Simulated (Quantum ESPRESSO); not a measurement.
## How a distortion at fixed volume moves the moments of FeCo

Aim: follow moments and order energies of FeCo with a distortion at fixed volume.

Method: PBE; plane waves with GBRV 1.5 PBE potentials, no spin-orbit coupling, in Quantum ESPRESSO 7.5.

Report form: the programs' logs are mostly left out.

## 1. The starting structure

Symmetry: Pm-3m, No. 221, cubic system. The conventional cell has a = 2.857 Å, b = 2.857 Å, c = 2.857 Å, α = 90.00°, β = 90.00°, γ = 90.00°. Nearest to Fe lie 8 Co at 2.47 Å. Co has 8 Fe at 2.47 Å nearest. Farther neighbours are not listed.

The lattice constants were typed from memory of published values and not checked against a source.

## 2. Factor along z 0.92, ferro ++

Lengths along Cartesian z scale by the factor and those normal to it by its inverse root. Atoms keep their fractional places. Seeded atoms are those given a starting moment.

pw.in reads:

```
&CONTROL
  calculation = 'scf'
  prefix = 'pwscf'
  outdir = './tmp'
  pseudo_dir = './pseudo'
  disk_io = 'nowf'
  tprnfor = .true.
  tstress = .true.
/
&SYSTEM
  ibrav = 0
  celldm(1) = 8
  nat = 2
  ntyp = 2
  ecutwfc = 40
  ecutrho = 280
  nbnd = 26
  occupations = 'smearing'
  smearing = 'fd'
  degauss = 0.00367493
  nspin = 2
  starting_magnetization(1) = 0.175
  starting_magnetization(2) = 0.1176
/
&ELECTRONS
  conv_thr = 4d-09
  electron_maxstep = 150
  mixing_beta = 0.3
/
ATOMIC_SPECIES
Fe     55.8450 fe_pbe_v1.5.uspp.F.UPF
Co     58.9332 co_pbe_v1.2.uspp.F.UPF
CELL_PARAMETERS alat
   0.7035989890152    0.0000000000000    0.0000000000000
   0.0000000000000    0.7035989890152    0.0000000000000
   0.0000000000000    0.0000000000000    0.6208789668764
ATOMIC_POSITIONS crystal
Fe      0.0000000000    0.0000000000    0.0000000000
Co      0.5000000000    0.5000000000    0.5000000000
K_POINTS automatic
12 12 12 0 0 0
```

On the command line:

```console
OMP_NUM_THREADS=1 mpirun -n 4 pw.x -nk 4 -in pw.in > pw.out
```

Run time: 69 s. Hardware: 4 MPI ranks of Arm Neoverse N1, shared host; peak memory 0.35 GiB.

Spin moment in the atom's sphere by atom:

| atom | spin moment in the atom's sphere (μB) |
| --- | --- |
| Fe1 | 2.79 |
| Co2 | 1.80 |

Read from the output:

- smearing term TS: 0.01219 eV
- pressure: -2.207 GPa
- magnetization: 4.467 μB
- absolute magnetization: 4.774 μB
- final state: ferromagnetic

## 3. Factor along z 0.92, no spin polarisation

pw.in: that of step 2 with these lines changed.

```diff
@@ -16,3 +16,3 @@
   ecutrho = 280
-  nbnd = 26
+  nbnd = 24
   occupations = 'smearing'
@@ -20,5 +20,2 @@
   degauss = 0.00367493
-  nspin = 2
-  starting_magnetization(1) = 0.175
-  starting_magnetization(2) = 0.1176
 /
```

Elapsed: 32 s, on 4 MPI ranks; peak memory 0.28 GiB; 2.1 min of CPU time.

This step gave:

| Property | Result |
| --- | --- |
| smearing term TS | 0.06055 eV |
| pressure | -21.18 GPa |
| final state | non-magnetic (no spin polarisation) |

## 4. Factor along z 1.08, ferro ++

pw.in: that of step 3 with these lines changed.

```diff
@@ -16,3 +16,3 @@
   ecutrho = 280
-  nbnd = 24
+  nbnd = 26
   occupations = 'smearing'
@@ -20,2 +20,5 @@
   degauss = 0.00367493
+  nspin = 2
+  starting_magnetization(1) = 0.175
+  starting_magnetization(2) = 0.1176
 /
@@ -30,5 +33,5 @@
 CELL_PARAMETERS alat
-   0.7035989890152    0.0000000000000    0.0000000000000
-   0.0000000000000    0.7035989890152    0.0000000000000
-   0.0000000000000    0.0000000000000    0.6208789668764
+   0.6493924613408    0.0000000000000    0.0000000000000
+   0.0000000000000    0.6493924613408    0.0000000000000
+   0.0000000000000    0.0000000000000    0.7288579176375
 ATOMIC_POSITIONS crystal
```

Elapsed: 78 s, on 4 MPI ranks; peak memory 0.35 GiB; 5.2 min of CPU time.

This step gave:

- smearing term TS: 0.01218 eV
- pressure: -2.314 GPa
- magnetization: 4.511 μB
- absolute magnetization: 4.813 μB
- final state: ferromagnetic
- largest moment: 2.808 μB

## 5. Trends

The runs not shown differ from these in the moved quantity alone.

States, by row:

| tetragonal | ferro ++ | no spin polarisation |
| --- | --- | --- |
| 0.92 | ferromagnetic | non-magnetic |
| 0.95 | ferromagnetic | non-magnetic |
| 0.98 | ferromagnetic | non-magnetic |
| 1 | ferromagnetic | non-magnetic |
| 1.02 | ferromagnetic | non-magnetic |
| 1.05 | ferromagnetic | non-magnetic |
| 1.08 | ferromagnetic | non-magnetic |

Table of largest site moment, ferro ++ by tetragonal:

| tetragonal (factor) | largest site moment, ferro ++ (μB) |
| --- | --- |
| 0.9200 | 2.79 |
| 0.9500 | 2.82 |
| 0.9800 | 2.84 |
| 1.0000 | 2.84 |
| 1.0200 | 2.84 |
| 1.0500 | 2.83 |
| 1.0800 | 2.81 |

The energy less that of the parallel start, no spin polarisation by tetragonal:

| tetragonal (factor) | energy less that of the parallel start, no spin polarisation (meV a seeded atom) |
| --- | --- |
| 0.9200 | 566 |
| 0.9500 | 616 |
| 0.9800 | 650 |
| 1.0000 | 657 |
| 1.0200 | 650 |
| 1.0500 | 615 |
| 1.0800 | 560 |

Table of energy over the lowest by tetragonal; values in meV an atom:

| tetragonal (factor) | ferro ++ | no spin polarisation |
| --- | --- | --- |
| 0.9200 | 49.3 | 616 |
| 0.9500 | 20.1 | 636 |
| 0.9800 | 3.23 | 653 |
| 1.0000 | 0 | 657 |
| 1.0200 | 2.85 | 653 |
| 1.0500 | 14.6 | 629 |
| 1.0800 | 32.4 | 592 |

## 6. Summary of results

```
moment, parallel start       : 2.79 to 2.84 μB
states met from these starts : ferromagnetic
```

The moment of the parallel start goes from 2.79 μB at 0.92 to 2.81 μB at 1.08, by way of 2.84 μB. The net moment of the cell goes from 4.47 to 4.51 μB. The radius of the spheres follows the nearest distance, so part of the change of the site moments is the spheres'. Only a parallel start was run beside the spinless one, so opposed or spiral orders, which may lie lower, are not probed.

[Logs and program files are shortened in this print: banners, set-up blocks, solver, clock and traceback lines can be left out without a mark of their own.]

[Logs are printed without paths, hosts, clocks, repeated set-up lines and the standing remarks that a program may print on its own settings, such as how far it seeks lower states.]

[Hosts, paths, dates, database ids (printed as entryN), source tags and the programs' standing remarks are cut or masked in the printed files.]

[Where a cell is said to come from a database of computed structures, the database is the Materials Project.]
